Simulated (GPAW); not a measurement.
# 1T-PdTe2 monolayer: simulated STM images

What would a tunnelling microscope show on 1T-PdTe2 monolayer?

Method: GPAW, PAW setups; layer in a repeated cell with vacuum, relaxation of atoms and in-plane cell, in the first sound run; inputs show where later runs differ, in GPAW 26.7.0.

## 1. Starting point

The cell holds 3 atoms: 2 Te and 1 Pd. Cell: a = 4.030 Å, b = 4.030 Å, c = 18.541 Å, α = 90.0°, β = 90.0°, γ = 120.0°. Vacuum lies along c.

## 2. Relaxing the atoms

The atoms are relaxed first, since the surface dipole, and with it the work function, follows the positions of the outer layers.

Input file run.py:

```python
import json
import numpy as np
from ase import Atoms
from ase.filters import FrechetCellFilter
from ase.optimize import BFGS
from gpaw import GPAW, PW

slab = Atoms(
    ['Te', 'Pd', 'Te'],
    positions=[
        [2.01500, 1.16336, 8.00000],
        [0.00000, 0.00000, 9.27050],
        [-0.00000, 2.32672, 10.54100]],
    cell=[[4.03, 0.0, 0.0], [-2.015, 3.49008, 0.0], [0.0, 0.0, 18.541]],
    pbc=[True, True, True])

slab.calc = GPAW(mode=PW(600), xc='PBE', kpts={'size': (9, 9, 1), 'gamma': True},
                 occupations={'name': 'fermi-dirac', 'width': 0.05}, nbands='160%',
                 convergence={'density': 1e-05}, maxiter=200,
                 symmetry={'tolerance': 1e-3}, txt='slab.txt')
result = {}
# The in-plane cell is free; stress needs a cell that repeats along all three vectors
path = []
opt = BFGS(FrechetCellFilter(slab, mask=[1, 1, 0, 0, 0, 1]), maxstep=0.2)
opt.attach(lambda: path.append((slab.get_potential_energy(), slab.positions.tolist(), slab.get_forces().tolist())))
result['relaxed'] = bool(opt.run(fmax=0.02, steps=45))
result['path'] = path
result['cell'] = slab.cell.tolist()
print('in-plane lattice', slab.cell.cellpar().round(4)[[0, 1, 5]])
energy = slab.get_potential_energy()
fermi = slab.calc.get_fermi_level()
v = slab.calc.get_electrostatic_potential().mean((0, 1)) - fermi
n = slab.calc.get_pseudo_density().mean((0, 1))
L = slab.cell[2, 2]
z = np.arange(len(v)) * L / len(v)
low, high = slab.positions[:, 2].min(), slab.positions[:, 2].max()
below, above = np.interp([low - 5.8, high + 5.8], z, v)
slopes = [np.interp(x, z, np.gradient(v, z)) for x in (low - 5.8, high + 5.8)]
eps = np.array([[slab.calc.get_eigenvalues(k, s) for k in range(len(slab.calc.get_ibz_k_points()))]
                for s in range(slab.calc.get_number_of_spins())]) - fermi
top, bottom = eps[eps < 0].max(), eps[eps > 0].min()
dipole = slab.get_dipole_moment()[2]
print(f'energy {energy:.4f} eV, Fermi level {fermi:.4f} eV, dipole {dipole:.5f} e A')
print(f'potential 5.8 A off the faces, from the Fermi level: lower {below:.4f} eV, upper {above:.4f} eV')
print(f'slope of the potential there: lower {slopes[0]:.5f}, upper {slopes[1]:.5f} eV/A')
print(f'nearest levels on the mesh: {top:.4f} and {bottom:.4f} eV')
print('magnetic moment', round(slab.get_magnetic_moment(), 3))
result.update(energy=energy, fermi=fermi, dipole=dipole, below=below, above=above, slopes=slopes, edges=[top, bottom],
              z=z.tolist(), v=v.tolist(), n=n.tolist(), positions=slab.positions.tolist(),
              forces=slab.get_forces(apply_constraint=False).tolist(), moments=slab.get_magnetic_moments().tolist())
json.dump(result, open('result.json', 'w'))
```

Started as:

```sh
$ OMP_NUM_THREADS=1 OPENBLAS_NUM_THREADS=1 python run.py
```

The log of the run:

```text
Step          Energy          fmax
BFGS:    0      -10.939502        0.955888
BFGS:    1      -10.973721        0.742104
BFGS:    2      -11.019234        0.188644
BFGS:    3      -11.021310        0.181544
BFGS:    4      -11.024904        0.228830
BFGS:    5      -11.029494        0.216143
BFGS:    6      -11.033430        0.120939
BFGS:    7      -11.034629        0.035461
BFGS:    8      -11.034772        0.004849
in-plane lattice [  4.0176   4.0176 120.    ]
energy -11.0332 eV, Fermi level -1.0132 eV, dipole -0.00051 e A
potential 5.8 A off the faces, from the Fermi level: lower 4.5330 eV, upper 4.5330 eV
slope of the potential there: lower 0.00005, upper -0.00005 eV/A
nearest levels on the mesh: -0.0871 and 0.1531 eV
magnetic moment 0.0
```

Wall time 5.9 min (1 thread of Arm Neoverse V2, shared host); peak memory 0.37 GiB.

Numbers from this step:

```yaml
dipole_along_the_normal: -5.15e-4 e·Å
levels_nearest_the_fermi_level_on_the_mesh: -0.08712, 0.1531 eV from the Fermi level
```

Table of electrostatic potential energy of an electron (without an applied field's), less the Fermi level, planar mean by z:

z (Å), electrostatic potential energy of an electron (without an applied field's), less the Fermi level, planar mean (eV) and a bar from the least value:
```
      0.0        4.5 ##############################
      0.5        4.5 ##############################
      1.0        4.5 ##############################
      1.5        4.5 ##############################
      2.0        4.5 ##############################
      2.5        4.5 ##############################
      3.0        4.5 ##############################
      3.5        4.5 ##############################
      4.0        4.5 ##############################
      4.5        4.5 ##############################
      5.0        4.5 ##############################
      5.5        4.5 ##############################
      6.0        4.2 ##############################
      6.5        3.4 ############################
      7.0        0.3 #######################
      7.5       -9.0 #########
      8.0      -15.1 
      8.5       -7.3 ############
      9.0       -9.1 #########
      9.5       -9.6 ########
     10.0       -7.0 ############
     10.5      -14.7 #
     11.0      -10.1 ########
     11.5       -0.2 #######################
     12.0        3.3 ############################
     12.5        4.2 #############################
     13.0        4.4 ##############################
     13.5        4.5 ##############################
     14.0        4.5 ##############################
     14.5        4.5 ##############################
     15.0        4.5 ##############################
     15.5        4.5 ##############################
     16.0        4.5 ##############################
     16.5        4.5 ##############################
     17.0        4.5 ##############################
     17.5        4.5 ##############################
     18.0        4.5 ##############################
```

The pseudo valence density, planar mean oscillates, so the rows of the table below give means over windows of 1 Å about each position, cut where the curve ends. Its maxima inside the range that stand out by 2 % of the span (Å: e/Å³): 7.4: 0.234, 9.4: 1.33, 11.1: 0.234. Its minima: 7.9: 0.113, 10.6: 0.113.

Table of pseudo valence density, planar mean by z; means over each step:

| z (Å) | pseudo valence density, planar mean (e/Å³) |
| --- | --- |
| 4 | 8.5e-5 |
| 5 | 0.00111 |
| 6 | 0.0162 |
| 7 | 0.146 |
| 8 | 0.214 |
| 9 | 0.906 |
| 10 | 0.476 |
| 11 | 0.176 |
| 12 | 0.0633 |
| 13 | 0.00472 |
| 14 | 3.4e-4 |
| 15 | 2.6e-5 |

The relaxation lowered the energy of the cell by 0.0956 eV (energies extrapolated to zero smearing; the optimiser's log prints free energies). The largest force left on a free atom is 0.0048 eV/Å.

## 3. The slab's potential

The work function is the vacuum plateau of the electrostatic potential less the Fermi level; a dipole layer lets the two faces have plateaus of their own.

This step: GPAW, PAW setups; slab in vacuum (GPAW 26.7.0).

The cell differs from the one that the last finished run ended in (c 18.541 → 18.761 Å).

Input file run.py:

```python
import json
import numpy as np
from ase import Atoms
from ase.dft.stm import STM
from gpaw import GPAW, PW

slab = Atoms(
    ['Te', 'Pd', 'Te'],
    positions=[
        [2.00882, 1.15979, 8.00000],
        [-0.00000, -0.00000, 9.38036],
        [-0.00000, 2.31959, 10.76072]],
    cell=[[4.01765, 0.0, 0.0], [-2.00882, 3.47938, 0.0], [0.0, 0.0, 18.7607]],
    pbc=[True, True, False])

slab.calc = GPAW(mode=PW(400), xc='PBE', kpts={'size': (9, 9, 1), 'gamma': True},
                 occupations={'name': 'fermi-dirac', 'width': 0.05}, nbands='160%',
                 convergence={'density': 1e-05}, maxiter=200,
                 poissonsolver={'dipolelayer': 'xy'},
                 symmetry={'tolerance': 1e-3}, txt='slab.txt')
result = {}
energy = slab.get_potential_energy()
fermi = slab.calc.get_fermi_level()
v = slab.calc.get_electrostatic_potential().mean((0, 1)) - fermi
n = slab.calc.get_pseudo_density().mean((0, 1))
L = slab.cell[2, 2]
z = np.arange(len(v)) * L / len(v)
low, high = slab.positions[:, 2].min(), slab.positions[:, 2].max()
below, above = np.interp([low - 5.8, high + 5.8], z, v)
slopes = [np.interp(x, z, np.gradient(v, z)) for x in (low - 5.8, high + 5.8)]
eps = np.array([[slab.calc.get_eigenvalues(k, s) for k in range(len(slab.calc.get_ibz_k_points()))]
                for s in range(slab.calc.get_number_of_spins())]) - fermi
top, bottom = eps[eps < 0].max(), eps[eps > 0].min()
dipole = slab.get_dipole_moment()[2]
print(f'energy {energy:.4f} eV, Fermi level {fermi:.4f} eV, dipole {dipole:.5f} e A')
print(f'potential 5.8 A off the faces, from the Fermi level: lower {below:.4f} eV, upper {above:.4f} eV')
print(f'slope of the potential there: lower {slopes[0]:.5f}, upper {slopes[1]:.5f} eV/A')
print(f'nearest levels on the mesh: {top:.4f} and {bottom:.4f} eV')
print('magnetic moment', round(slab.get_magnetic_moment(), 3))
result.update(energy=energy, fermi=fermi, dipole=dipole, below=below, above=above, slopes=slopes, edges=[top, bottom],
              z=z.tolist(), v=v.tolist(), n=n.tolist(), positions=slab.positions.tolist(),
              forces=slab.get_forces(apply_constraint=False).tolist(), moments=slab.get_magnetic_moments().tolist())

# Images need the states of the whole zone, up to time reversal
slab.calc = slab.calc.fixed_density(symmetry={'point_group': False}, txt='states.txt', nbands='280%',
                                    convergence={'bands': 'CBM+2.3'})
stm = STM(slab)
result['stm'] = []
for bias in [-1.5, 2.0]:
    height = high + 4.0
    current = stm.get_averaged_current(bias, height)
    x, y, h = stm.scan(bias, current)
    i, f = divmod(height / L * stm.ldos.shape[2], 1)
    I = abs((1 - f) * stm.ldos[:, :, int(i)] + f * stm.ldos[:, :, int(i) + 1])
    print(f'bias {bias} V: mean current at 4.0 A {current:.4e}, corrugation {np.ptp(h):.4f} A')
    result['stm'].append(dict(bias=bias, current=current, h=(h - high).tolist(), I=I.tolist()))
json.dump(result, open('result.json', 'w'))
```

The log of the run:

```text
energy -10.9696 eV, Fermi level -1.0531 eV, dipole -0.00024 e A
potential 5.8 A off the faces, from the Fermi level: lower 4.5340 eV, upper 4.5310 eV
slope of the potential there: lower 0.00001, upper -0.00001 eV/A
nearest levels on the mesh: -0.0874 and 0.1534 eV
magnetic moment 0.0
bias -1.5 V: mean current at 4.0 A 1.6750e-05, corrugation 0.2876 A
bias 2.0 V: mean current at 4.0 A 3.0654e-05, corrugation 0.3264 A
```

Wall time 2 min (1 thread); peak memory 0.41 GiB.

This step gave:

```
dipole along the normal                    : -2.40e-4 e·Å
levels nearest the Fermi level on the mesh : -0.08740, 0.1534 eV from the Fermi level
upper work function                        : 4.531 eV
lower work function                        : 4.534 eV
corrugation -1.5                           : 0.2876 Å
corrugation 2                              : 0.3264 Å
```

The electrostatic potential energy of an electron (without an applied field's), less the Fermi level, planar mean by z:

z (Å), electrostatic potential energy of an electron (without an applied field's), less the Fermi level, planar mean (eV) and a bar from the least value:
```
      0.0        4.5 ##############################
      0.5        4.5 ##############################
      1.0        4.5 ##############################
      1.5        4.5 ##############################
      2.0        4.5 ##############################
      2.5        4.5 ##############################
      3.0        4.5 ##############################
      3.5        4.5 ##############################
      4.0        4.5 ##############################
      4.5        4.5 ##############################
      5.0        4.5 ##############################
      5.5        4.5 ##############################
      6.0        4.3 ##############################
      6.5        3.7 #############################
      7.0        1.3 #########################
      7.5       -6.4 ##############
      8.0      -15.6 
      8.5       -8.7 ##########
      9.0       -8.0 ###########
      9.5      -10.5 ########
     10.0       -6.6 #############
     10.5      -13.0 ####
     11.0      -12.6 ####
     11.5       -1.8 #####################
     12.0        2.8 ###########################
     12.5        4.1 #############################
     13.0        4.4 ##############################
     13.5        4.5 ##############################
     14.0        4.5 ##############################
     14.5        4.5 ##############################
     15.0        4.5 ##############################
     15.5        4.5 ##############################
     16.0        4.5 ##############################
     16.5        4.5 ##############################
     17.0        4.5 ##############################
     17.5        4.5 ##############################
     18.0        4.5 ##############################
     18.5        4.5 ##############################
```

The pseudo valence density, planar mean oscillates, so the rows of the table below give means over windows of 1 Å about each position, cut where the curve ends. Its maxima inside the range that stand out by 2 % of the span (Å: e/Å³): 7.5: 0.235, 9.4: 1.39, 11.3: 0.235. Its minima: 7.9: 0.104, 10.8: 0.104.

Table of pseudo valence density, planar mean by z; means over each step:

| z (Å) | pseudo valence density, planar mean (e/Å³) |
| --- | --- |
| 4 | 6.5e-5 |
| 5 | 8.6e-4 |
| 6 | 0.0122 |
| 7 | 0.126 |
| 8 | 0.198 |
| 9 | 0.814 |
| 10 | 0.584 |
| 11 | 0.179 |
| 12 | 0.0817 |
| 13 | 0.00629 |
| 14 | 4.5e-4 |
| 15 | 3.6e-5 |

Tip height over the top atom over a1 and a2. Sample bias -1.5 V, constant current at the mean current 4.0 Å over the top atom.

Values in Å, 12 rows by 16 columns, each cell a mean:
```
3.87 3.90 3.94 3.97 4.01 4.03 4.05 4.06 4.06 4.05 4.03 4.00 3.96 3.92 3.89 3.86
3.91 3.95 3.99 4.02 4.06 4.08 4.10 4.10 4.09 4.07 4.04 4.00 3.96 3.92 3.90 3.89
3.96 3.99 4.03 4.07 4.10 4.12 4.13 4.12 4.10 4.07 4.04 4.00 3.96 3.93 3.91 3.92
4.00 4.03 4.07 4.10 4.13 4.14 4.13 4.12 4.10 4.06 4.02 3.99 3.95 3.94 3.94 3.96
4.02 4.05 4.09 4.12 4.13 4.13 4.12 4.10 4.07 4.03 4.00 3.97 3.95 3.95 3.96 3.99
4.03 4.06 4.09 4.11 4.11 4.11 4.09 4.06 4.03 4.00 3.98 3.96 3.94 3.95 3.98 4.00
4.03 4.05 4.06 4.07 4.07 4.06 4.04 4.02 3.99 3.97 3.96 3.94 3.94 3.96 3.98 4.00
4.01 4.02 4.02 4.03 4.02 4.01 4.00 3.98 3.96 3.95 3.94 3.94 3.94 3.96 3.97 3.99
3.97 3.98 3.98 3.98 3.97 3.97 3.96 3.95 3.94 3.94 3.94 3.94 3.94 3.95 3.96 3.97
3.92 3.92 3.92 3.93 3.93 3.94 3.94 3.95 3.96 3.96 3.96 3.95 3.95 3.94 3.93 3.93
3.88 3.88 3.89 3.90 3.93 3.95 3.96 3.98 3.99 3.99 3.98 3.97 3.95 3.93 3.91 3.89
3.85 3.86 3.89 3.92 3.96 3.98 4.00 4.01 4.02 4.01 4.01 3.99 3.96 3.93 3.89 3.87
```
Columns: a1 from 0 to 0.95; rows upwards: a2 from 0 to 0.95.

Local density of states summed over the bias window over a1 and a2. Sample bias -1.5 V, constant height 4.0 Å over the top atom.

Values in units of 1e-5 arbitrary, 12 rows by 16 columns, each cell a mean:
```
1.3 1.4 1.4 1.6 1.7 1.8 1.9 2.0 1.9 1.9 1.8 1.7 1.5 1.4 1.3 1.3
1.4 1.5 1.6 1.8 1.9 2.1 2.1 2.1 2.1 2.0 1.8 1.7 1.5 1.4 1.3 1.3
1.5 1.7 1.8 2.0 2.2 2.2 2.3 2.3 2.2 2.0 1.8 1.7 1.5 1.4 1.4 1.4
1.7 1.8 2.0 2.2 2.3 2.3 2.3 2.3 2.1 2.0 1.8 1.6 1.5 1.4 1.5 1.5
1.8 1.9 2.1 2.2 2.3 2.3 2.3 2.2 2.0 1.8 1.7 1.6 1.5 1.5 1.5 1.6
1.8 2.0 2.1 2.2 2.2 2.2 2.1 2.0 1.8 1.7 1.6 1.5 1.5 1.5 1.6 1.7
1.8 1.9 2.0 2.0 2.0 2.0 1.9 1.8 1.7 1.6 1.5 1.5 1.5 1.5 1.6 1.7
1.7 1.8 1.8 1.8 1.8 1.7 1.7 1.6 1.5 1.5 1.5 1.5 1.5 1.5 1.6 1.6
1.6 1.6 1.6 1.6 1.6 1.6 1.5 1.5 1.5 1.5 1.5 1.5 1.5 1.5 1.5 1.5
1.4 1.4 1.4 1.4 1.4 1.4 1.5 1.5 1.5 1.5 1.5 1.5 1.5 1.5 1.4 1.4
1.3 1.3 1.3 1.3 1.4 1.5 1.5 1.6 1.6 1.6 1.6 1.6 1.5 1.4 1.4 1.3
1.3 1.3 1.3 1.4 1.5 1.6 1.7 1.7 1.8 1.7 1.7 1.6 1.5 1.4 1.3 1.3
```
Columns: a1 from 0 to 0.95; rows upwards: a2 from 0 to 0.95.

[end of part 1 of 2]

[Logs are printed without paths, hosts, clocks, repeated set-up lines and the standing remarks that a program may print on its own settings, such as how far it seeks lower states.]

[Hosts, paths, dates, database ids (printed as entryN), source tags and the programs' standing remarks are cut or masked in the printed files.]
